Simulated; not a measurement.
# Simulated STM of Rh(100)-(3x1)-Bi surface alloy

Aim: Tersoff-Hamann images and vacuum spectra of Rh(100)-(3x1)-Bi surface alloy.

Method: plane-wave DFT, PBE, built-in PAW, in the first sound run; inputs show where later runs differ.

**1. The structure**

The cell holds 12 atoms: 11 Rh and 1 Bi. Cell: a = 8.061 Å, b = 2.687 Å, c = 23.096 Å, α = 90.0°, β = 90.0°, γ = 90.0°. Vacuum lies along c.

**2. Relaxing the slab**

The structure is relaxed first, because levels and dipoles at a surface follow the positions of the outer atoms.

input.yaml reads:

```yaml
crystal:
  lattice:
    - [8.0610173055, 0.0, 0.0]
    - [0.0, 2.6870057685, 0.0]
    - [0.0, 0.0, 23.096]
  atoms:
    - { symbol: Rh, position: [0.16666667, 0.5, 0.3680290959] }
    - { symbol: Rh, position: [0.5, 0.5, 0.3680290959] }
    - { symbol: Rh, position: [0.83333333, 0.5, 0.3680290959] }
    - { symbol: Rh, position: [0.0, 0.0, 0.4502944233] }
    - { symbol: Rh, position: [0.33333333, 0.0, 0.4502944233] }
    - { symbol: Rh, position: [0.66666667, 0.0, 0.4502944233] }
    - { symbol: Rh, position: [0.16666667, 0.5, 0.5325597506] }
    - { symbol: Rh, position: [0.5, 0.5, 0.5325597506] }
    - { symbol: Rh, position: [0.83333333, 0.5, 0.5325597506] }
    - { symbol: Rh, position: [0.0, 0.0, 0.6148250779] }
    - { symbol: Rh, position: [0.33333333, 0.0, 0.6148250779] }
    - { symbol: Bi, position: [0.66666667, 0.0, 0.6319709041] }
kpoints:
  mp_grid: { grid: [4, 10, 1] }
hamiltonian:
  xc: pbe
scf:
  occupations: { method: fermi_dirac, width: 0.1 }
  convergence: { dr2_threshold: 1.0e-08 }
efield:
  axis: 3
  dipole_correction: true
  ramp_position: 0.97
  ramp_width: 0.06
relax:
  f_tol: 0.015
  max_steps: 90
  constraints: [{ sites: [0, 1, 2, 3, 4, 5] }]
output:
  write_potential: true
  write_density: true
  volumetric_format: npy
```

Started as:

```console
$ dft run input.yaml --threads 4 --pin off --max-ram 6144MiB --backend cpu --events-out ev --progress --plain --runs-dir out
```

Numbers of over 12 decimals in the logs are rounded to 6 here.

The log of the run:

```text
Engine: dft, x86_64-unknown-linux-gnu
Pseudopotentials: kind: paw
Pseudopotential: Rh, paw, valence charge 17, recommended cutoff 420 eV (normal), Rh.paw
Pseudopotential: Bi, paw, valence charge 15, recommended cutoff 420 eV (normal), Bi.paw
Functional definition: PBE
  parameter kappa = 0.804
  parameter beta = 0.066725
  exchange = pbe_x(kappa = kappa, mu = beta*pi^2/3)
  correlation = pbe_c(beta = beta)
Crystal: 12 atoms, lattice volume = 500.259 Å³
Basis set: ecut = 420 eV, 9855 PW (Γ), exchange–correlation on 108×36×320 points (8 copies of the dense FFT grid, shifted against one another)
Bands: 122, of which v1, the nominal top of the filled ones, is band 101 counted from 1 (100 counted from 0)
Symmetry: 4 space group operations
Space group: Pmm2 (ITA 25), of the structure as read, at distance tolerance 7.9e-5 Å
k-points: 18 of 40
Non-local potential: Rh, projectors of the file, l = 0: 3, l = 1: 2, l = 2: 2, l = 3: 1
Non-local potential: Bi, projectors of the file, l = 0: 2, l = 1: 2, l = 2: 2, l = 3: 2
PAW form: soft (Blöchl's): semilocal exchange-correlation on the pseudo side does not see the compensation charge
PAW one-centre angular grid: Rh, 590 points (default); XC on 64 Gauss nodes
PAW one-centre angular grid: Bi, 590 points (default); XC on 64 Gauss nodes
Initial density: superposition of atomic densities (neutral atoms: chi_scale 0, normalization atom), corrected by the library's trained network
Initial wavefunctions: pseudopotential atomic-orbital guess
Functional: x = pbe(κ = 0.804, μ = 0.219515), c = pbe(β = 0.066725)
SCF iter   1: F=—  HF=-82822.716099 eV  |F-HF|=—  |Δ(HF+E_count)|=         —  Δρ=1.49e-2  dr2=1.40e1  ethr=1.77e-3  p=0.143 e·Å  D=5.17e-2 V/Å  ΔV_dip=-1.19 eV  dr2_dipole=5.13e0  V_vac-E_F(+/−)=3.67/4.87 eV  ⟨swp⟩=8.1  Hψ=9990  notcnv=0  defer=37
efield: sawtooth ramp at fractional position 0.9700 (set: `efield.ramp_position`, or a place that a band, a saddle search or an elastic batch's reference lends), width 0.0600; the density the first Hamiltonian is built on has a dipole p = 0.143 e·Å; the dipole correction subtracts the counter field D = 5.17e-2 V/Å, which shifts the + side's vacuum level by -1.19 eV against the − side's; the planar-averaged density in the ramp window peaks in size at 6.9e-6 e/Å³
preconditioner: auto → LDOS  [metal: Δε(μ)=0.000 eV  Ē_g=7.333 eV  σ=0.100 eV  W_gap=0.00  n_scr=80 (ndim 8)  ℏωp=17.7 eV  f_vac=0.593  D(μ)=19.28/eV (n_scr^D=150)  β→1.0]
SCF iter   2: F=—  HF=-82822.514370 eV  |F-HF|=—  |Δ(HF+E_count)|=   2.02e-1  Δρ=4.98e-3  dr2=1.06e-1  ethr=1.77e-3  p=0.085 e·Å  D=3.07e-2 V/Å  ΔV_dip=-0.71 eV  dr2_dipole=2.07e-3  V_vac-E_F(+/−)=4.32/5.02 eV  ⟨swp⟩=2.3  Hψ=2707  notcnv=0  defer=68
SCF iter   3: F=—  HF=-82822.523476 eV  |F-HF|=—  |Δ(HF+E_count)|=   9.11e-3  Δρ=2.46e-3  dr2=7.96e-2  ethr=5.26e-5  p=0.090 e·Å  D=3.27e-2 V/Å  ΔV_dip=-0.75 eV  dr2_dipole=8.95e-3  V_vac-E_F(+/−)=4.23/4.99 eV  ⟨swp⟩=3.3  Hψ=4872  notcnv=0  defer=68
SCF iter   4: F=—  HF=-82822.514654 eV  |F-HF|=—  |Δ(HF+E_count)|=   8.82e-3  Δρ=1.01e-3  dr2=1.24e-2  ethr=3.94e-5  p=0.089 e·Å  D=3.20e-2 V/Å  ΔV_dip=-0.74 eV  dr2_dipole=2.48e-3  V_vac-E_F(+/−)=4.27/5.01 eV  ⟨swp⟩=2.1  Hψ=2908  notcnv=0  defer=68
SCF iter   5: F=—  HF=-82822.514064 eV  |F-HF|=—  |Δ(HF+E_count)|=   5.91e-4  Δρ=1.46e-4  dr2=6.43e-4  ethr=6.13e-6  p=0.087 e·Å  D=3.15e-2 V/Å  ΔV_dip=-0.73 eV  dr2_dipole=8.32e-5  V_vac-E_F(+/−)=4.30/5.03 eV  ⟨swp⟩=2.1  Hψ=2965  notcnv=0  defer=68
SCF iter   6: F=—  HF=-82822.514102 eV  |F-HF|=—  |Δ(HF+E_count)|=   3.85e-5  Δρ=6.37e-5  dr2=5.43e-5  ethr=3.18e-7  p=0.087 e·Å  D=3.15e-2 V/Å  ΔV_dip=-0.73 eV  dr2_dipole=3.01e-7  V_vac-E_F(+/−)=4.31/5.03 eV  ⟨swp⟩=2.0  Hψ=3253  notcnv=0  defer=68
SCF iter   7: F=—  HF=-82822.513530 eV  |F-HF|=—  |Δ(HF+E_count)|=   5.72e-4  Δρ=2.77e-5  dr2=7.04e-6  ethr=2.69e-8  p=0.087 e·Å  D=3.15e-2 V/Å  ΔV_dip=-0.73 eV  dr2_dipole=1.79e-7  V_vac-E_F(+/−)=4.31/5.04 eV  ⟨swp⟩=2.6  Hψ=3624  notcnv=0  defer=68
SCF iter   8: F=—  HF=-82822.514149 eV  |F-HF|=—  |Δ(HF+E_count)|=   6.19e-4  Δρ=1.09e-5  dr2=1.09e-6  ethr=3.49e-9  p=0.087 e·Å  D=3.15e-2 V/Å  ΔV_dip=-0.73 eV  dr2_dipole=1.93e-8  V_vac-E_F(+/−)=4.31/5.04 eV  ⟨swp⟩=2.4  Hψ=3518  notcnv=0  defer=65
SCF iter   9: F=—  HF=-82822.514151 eV  |F-HF|=—  |Δ(HF+E_count)|=   1.68e-6  Δρ=4.40e-6  dr2=1.78e-7  ethr=5.39e-10  p=0.087 e·Å  D=3.15e-2 V/Å  ΔV_dip=-0.73 eV  dr2_dipole=2.55e-10  V_vac-E_F(+/−)=4.31/5.04 eV  ⟨swp⟩=2.0  Hψ=3191  notcnv=0  defer=65
SCF iter  10: F=—  HF=-82822.514151 eV  |F-HF|=—  |Δ(HF+E_count)|=   4.41e-7  Δρ=1.76e-6  dr2=4.42e-8  ethr=8.81e-11  p=0.087 e·Å  D=3.15e-2 V/Å  ΔV_dip=-0.73 eV  dr2_dipole=2.23e-9  V_vac-E_F(+/−)=4.31/5.04 eV  ⟨swp⟩=2.3  Hψ=3186  notcnv=0  defer=65
SCF iter  11: F=-82822.514151 eV  HF=-82822.514151 eV  |F-HF|=8.96e-8  |Δ(HF+E_count)|=   2.24e-8  Δρ=9.29e-7  dr2=6.65e-9  ethr=4.95e-12  p=0.087 e·Å  D=3.15e-2 V/Å  ΔV_dip=-0.73 eV  dr2_dipole=7.52e-10  V_vac-E_F(+/−)=4.31/5.04 eV  ⟨swp⟩=8.7  Hψ=16952  notcnv=0
SCF 1 converged in 11 iterations: F = -82822.514151 eV  dr2 = 6.65e-9
  greatest PAW one-centre occupation: 1.000 electrons in one spin orbital (limit 2), on the Rh atom at site 5 (counted from 0), in its partial waves of l = 0
relax step   1: F+E_penalty+E_count = -82822.51415120 eV  Δ(F+E_penalty+E_count) = +0.000e0 eV  max|allowed force component| = 5.755e-1 eV/Å  Δτ_max = 0.0000 Å  (11 SCF iters, accepted)
Initial density: handed on by an earlier stage of this run
Initial wavefunctions: those handed on with the density
iter 1 solved again at ethr=6.29e-5 eV; its pass at ethr=3.10e-3 eV (dr2=1.27e-1 eV) is discarded
SCF iter   1: F=—  HF=-82822.576385 eV  |F-HF|=—  |Δ(HF+E_count)|=         —  Δρ=4.29e-3  dr2=1.24e-1  ethr=6.29e-5  p=0.087 e·Å  D=3.15e-2 V/Å  ΔV_dip=-0.73 eV  dr2_dipole=2.86e-2  V_vac-E_F(+/−)=4.30/5.03 eV  ⟨swp⟩=1.8  Hψ=8854  notcnv=0  defer=58
efield: sawtooth ramp at fractional position 0.9700 (set: `efield.ramp_position`, or a place that a band, a saddle search or an elastic batch's reference lends), width 0.0600; the density the first Hamiltonian is built on has a dipole p = 0.087 e·Å; the dipole correction subtracts the counter field D = 3.15e-2 V/Å, which shifts the + side's vacuum level by -0.73 eV against the − side's; the planar-averaged density in the ramp window peaks in size at 2.3e-6 e/Å³
preconditioner: auto → LDOS  [metal: Δε(μ)=0.002 eV  Ē_g=7.315 eV  σ=0.100 eV  W_gap=0.00  n_scr=80 (ndim 8)  ℏωp=17.7 eV  f_vac=0.589  D(μ)=20.08/eV (n_scr^D=162)  β→1.0]
[...]
SCF iter   7: F=—  HF=-82822.579568 eV  |F-HF|=—  |Δ(HF+E_count)|=   5.97e-7  Δρ=2.45e-6  dr2=3.50e-8  ethr=1.40e-10  p=0.097 e·Å  D=3.51e-2 V/Å  ΔV_dip=-0.81 eV  dr2_dipole=6.31e-10  V_vac-E_F(+/−)=4.23/5.04 eV  ⟨swp⟩=2.0  Hψ=3182  notcnv=0  defer=64
SCF iter   8: F=-82822.579568 eV  HF=-82822.579568 eV  |F-HF|=1.53e-8  |Δ(HF+E_count)|=   1.33e-7  Δρ=1.05e-6  dr2=4.22e-9  ethr=4.95e-12  p=0.097 e·Å  D=3.51e-2 V/Å  ΔV_dip=-0.81 eV  dr2_dipole=8.52e-12  V_vac-E_F(+/−)=4.23/5.04 eV  ⟨swp⟩=11.1  Hψ=17090  notcnv=0
SCF 3 converged in 8 iterations: F = -82822.579568 eV  dr2 = 4.22e-9
relax step   3: F+E_penalty+E_count = -82822.57956836 eV  Δ(F+E_penalty+E_count) = -7.824e-3 eV  max|allowed force component| = 3.191e-2 eV/Å  Δτ_max = 0.0387 Å  (8 SCF iters, accepted)
SCF iter   1: F=—  HF=-82822.579724 eV  |F-HF|=—  |Δ(HF+E_count)|=         —  Δρ=2.46e-4  dr2=8.53e-4  ethr=2.32e-6  p=0.097 e·Å  D=3.51e-2 V/Å  ΔV_dip=-0.81 eV  dr2_dipole=2.33e-4  V_vac-E_F(+/−)=4.23/5.04 eV  ⟨swp⟩=3.0  Hψ=4304  notcnv=0  defer=67
efield: sawtooth ramp at fractional position 0.9700 (set: `efield.ramp_position`, or a place that a band, a saddle search or an elastic batch's reference lends), width 0.0600; the density the first Hamiltonian is built on has a dipole p = 0.097 e·Å; the dipole correction subtracts the counter field D = 3.51e-2 V/Å, which shifts the + side's vacuum level by -0.81 eV against the − side's; the planar-averaged density in the ramp window peaks in size at 3.7e-6 e/Å³
preconditioner: auto → LDOS  [metal: Δε(μ)=0.009 eV  Ē_g=7.335 eV  σ=0.100 eV  W_gap=0.02  n_scr=80 (ndim 8)  ℏωp=17.7 eV  f_vac=0.590  D(μ)=20.02/eV (n_scr^D=154)  β→1.0]
SCF iter   2: F=—  HF=-82822.579698 eV  |F-HF|=—  |Δ(HF+E_count)|=   2.56e-5  Δρ=9.47e-5  dr2=4.28e-5  ethr=4.22e-7  p=0.097 e·Å  D=3.52e-2 V/Å  ΔV_dip=-0.81 eV  dr2_dipole=4.26e-6  V_vac-E_F(+/−)=4.23/5.04 eV  ⟨swp⟩=1.9  Hψ=3057  notcnv=0  defer=67
SCF iter   3: F=—  HF=-82822.579206 eV  |F-HF|=—  |Δ(HF+E_count)|=   4.92e-4  Δρ=6.90e-5  dr2=2.85e-5  ethr=2.12e-8  p=0.098 e·Å  D=3.53e-2 V/Å  ΔV_dip=-0.81 eV  dr2_dipole=1.99e-7  V_vac-E_F(+/−)=4.23/5.04 eV  ⟨swp⟩=3.1  Hψ=4554  notcnv=0  defer=67
SCF iter   4: F=—  HF=-82822.579184 eV  |F-HF|=—  |Δ(HF+E_count)|=   2.24e-5  Δρ=1.13e-5  dr2=9.74e-7  ethr=1.41e-8  p=0.097 e·Å  D=3.52e-2 V/Å  ΔV_dip=-0.81 eV  dr2_dipole=2.00e-8  V_vac-E_F(+/−)=4.23/5.04 eV  ⟨swp⟩=2.2  Hψ=3247  notcnv=0  defer=67
SCF iter   5: F=—  HF=-82822.579819 eV  |F-HF|=—  |Δ(HF+E_count)|=   6.35e-4  Δρ=4.47e-6  dr2=1.73e-7  ethr=4.82e-10  p=0.097 e·Å  D=3.52e-2 V/Å  ΔV_dip=-0.81 eV  dr2_dipole=1.25e-9  V_vac-E_F(+/−)=4.23/5.04 eV  ⟨swp⟩=2.8  Hψ=3909  notcnv=0  defer=67
SCF iter   6: F=—  HF=-82822.579819 eV  |F-HF|=—  |Δ(HF+E_count)|=   3.88e-7  Δρ=1.78e-6  dr2=2.76e-8  ethr=8.56e-11  p=0.097 e·Å  D=3.52e-2 V/Å  ΔV_dip=-0.81 eV  dr2_dipole=8.63e-10  V_vac-E_F(+/−)=4.23/5.04 eV  ⟨swp⟩=2.1  Hψ=3069  notcnv=0  defer=67
SCF iter   7: F=-82822.579819 eV  HF=-82822.579819 eV  |F-HF|=1.63e-8  |Δ(HF+E_count)|=   5.06e-8  Δρ=5.28e-7  dr2=2.88e-9  ethr=4.95e-12  p=0.097 e·Å  D=3.52e-2 V/Å  ΔV_dip=-0.81 eV  dr2_dipole=7.49e-14  V_vac-E_F(+/−)=4.23/5.04 eV  ⟨swp⟩=10.7  Hψ=16296  notcnv=0
SCF 4 converged in 7 iterations: F = -82822.579819 eV  dr2 = 2.88e-9
relax step   4: F+E_penalty+E_count = -82822.57981912 eV  Δ(F+E_penalty+E_count) = -2.508e-4 eV  max|allowed force component| = 9.141e-3 eV/Å  Δτ_max = 0.0089 Å  (7 SCF iters, accepted)
NSCF: frozen V_eff on 18 k-points
the band table was solved once a step of the walk had ended and its energy, with any forces and stress, was formed, with the checks that follow a solve (11093 applications of the Hamiltonian). They found nothing against the state; the energy, forces and stress were not computed again (output.eigenvalues in the input reference)
WARN: The output density's exchange-correlation potential varies sharply where the density is thin. Do not read a vacuum level from v_tot or v_xc, or from such a field of the output density. On a cell that repeats whose density bears no net charge and no dipole along the vacuum's axis use v_es (v_loc + v_h of the components); under efield.dipole_correction with no amplitude use v_es + v_field, which holds any externa [...]
SCF converged after 7 iterations
Free energy (F): -82822.579819 eV
Harris-Foulkes:  -82822.579819 eV  (|F-HF|=1.63e-8)
Internal energy: -82821.927681 eV  (E = F + TS)
E sigma→0 (E₀):  -82822.253750 eV
Entropy (-TS):   -0.652138 eV (-54.345 meV/atom)
Fermi energy:    4.519675 eV
Dipole field:    D = 0.035242 V/Å  (p = 0.097430 e·Å, saw-weighted, corrected)
Work function:   Φ+ = 4.2291 eV   Φ− = 5.0431 eV
Levels:          The Fermi level and band energies are counted from a zero that moves with the ramp; work functions are not
--- Per-component energies (eV) ---
  E_band       = -4406.915422
  E_kinetic    = 6607.051340
  E_local      = -312890.635891  (includes V_loc(G=0)·N_el)
  E_nonlocal   = 4475.081179
  E_hartree    = 151938.073198
  E_xc         = -2584.607896
  E_vxc        = -3197.982572  (∫ρ·V_xc dr)
  E_paw        = -50125.736052  (= ΣΔE_a)
  E_vpaw       = -3277.866140  (= ΣTr[D̂ρ^β])
  E_aug_tail   = 0.008969  (compensation charges beyond the density's cutoff)
  E_efield     = 0.001717  (sawtooth field / dipole correction)
  E_vefield    = 1.290750  (∫n·V_field dr)
  E_ewald      = 119758.835754
  E_smearing   = -0.652138  (= −TS)
  E_closure    = -0.000000  (closes the sum)
  Σ components = -82822.579819   (vs F -82822.579819, Δ=0.00e0)
--- Forces (eV/Å), atoms counted from 1 ---
  atom   1  Rh     0.00000000     0.00000000     0.40340842
  atom   2  Rh    -0.01084357     0.00000000     0.23654741
  atom   3  Rh     0.01084357     0.00000000     0.23654741
  atom   4  Rh     0.00559838    -0.00000000    -0.35192901
  atom   5  Rh    -0.00559838    -0.00000000    -0.35192901
  atom   6  Rh     0.00000000    -0.00000000    -0.17845925
  atom   7  Rh     0.00000000     0.00000000     0.00080003
  atom   8  Rh    -0.00005401    -0.00000000    -0.00131709
  atom   9  Rh     0.00005401     0.00000000    -0.00131709
  atom  10  Rh    -0.00914143    -0.00000000     0.00086644
  atom  11  Rh     0.00914143     0.00000000     0.00086644
  atom  12  Bi     0.00000000     0.00000000     0.00588678
  max |Σ_I F_I| component: 2.85e-5 eV/Å
--- Band table (eV; the first three rows and the last of 18) ---
  k-point 0: bands = [... 97 lower, 4.0233, 4.1951, 4.2447, 4.4479, 4.4728, 4.6023, 4.6408, 4.6761, ... 17 higher]
  k-point 1: bands = [... 97 lower, 4.0080, 4.1575, 4.2035, 4.2470, 4.3751, 4.4911, 4.5162, 4.6757, ... 17 higher]
  k-point 2: bands = [... 97 lower, 3.9153, 3.9277, 4.1449, 4.2222, 4.2592, 4.4998, 4.5261, 4.5418, ... 17 higher]
  k-point 17: bands = [... 97 lower, 4.7217, 4.7763, 4.7884, 4.9563, 5.1197, 5.3597, 5.5543, 5.6484, ... 17 higher]
--- Relaxed structure (4 steps of the walk, 4 accepted, 0 SCFs on fresh bases) ---
  F+E_penalty+E_count = -82822.57981912 eV   max|allowed force component| = 9.141e-3 eV/Å
  atoms:
    - { symbol: Rh, position: [0.166667, 0.500000, 0.368029] }
    - { symbol: Rh, position: [0.500000, 0.500000, 0.368029] }
    - { symbol: Rh, position: [0.833333, 0.500000, 0.368029] }
    - { symbol: Rh, position: [1.6666666704153361e-9, 0.0, 0.450294] }
    - { symbol: Rh, position: [0.333333, 0.0, 0.450294] }
    - { symbol: Rh, position: [0.666667, 0.0, 0.450294] }
    - { symbol: Rh, position: [0.166667, 0.500000, 0.532840] }
    - { symbol: Rh, position: [0.502671, 0.500000, 0.533734] }
    - { symbol: Rh, position: [0.830662, 0.500000, 0.533734] }
    - { symbol: Rh, position: [0.0044391, -1.7561145460097693e-19, 0.614457] }
    - { symbol: Rh, position: [0.328894, -1.7561145460097553e-19, 0.614457] }
    - { symbol: Bi, position: [0.666667, 3.422743996997004e-18, 0.639144] }
```

Wall time 1.9 min (4 threads of Intel Xeon Platinum 8223CL at 3.00GHz (Skylake/Cascade Lake), shared host); peak memory 1.9 GiB.

The steps of the relaxation:

```csv
step,energy less that of the first step (eV),largest force component (eV/Å)
1,0.0000,0.5755
2,-0.0576,0.2049
3,-0.0654,0.0319
4,-0.0657,0.0091
```

The run keeps the 4 symmetry operations that it works with, so distortions that break them were not tested.

The atoms that moved most (Å):

```csv
atom,dx,dy,dz,length
Bi12,0.000,0.000,0.166,0.166
Rh10,0.036,0.000,-0.009,0.037
Rh11,-0.036,0.000,-0.009,0.037
Rh8,0.022,0.000,0.027,0.035
Rh9,-0.022,0.000,0.027,0.035
Rh7,0.000,0.000,0.006,0.006
```

Numbers from this step:

```yaml
energy_at_zero_smearing: -82822.2537 eV
work_function_upper_face: 4.229 eV
work_function_lower_face: 5.043 eV
dipole_along_the_normal: 0.09743 e·Å
step_between_the_vacuum_levels: -0.8139 eV
```

The relaxation took 4 steps and lowered the energy by 0.066 eV; the largest force on the free atoms ends at 0.0091 eV/Å.

The work function of the upper face is 4.23 eV.

(Part 1 of 3 ends here.)

[Logs are printed without paths, hosts, clocks, repeated set-up lines and the standing remarks that a program may print on its own settings, such as how far it seeks lower states.]

[Hosts, paths, dates, database ids (printed as entryN), source tags and the programs' standing remarks are cut or masked in the printed files.]
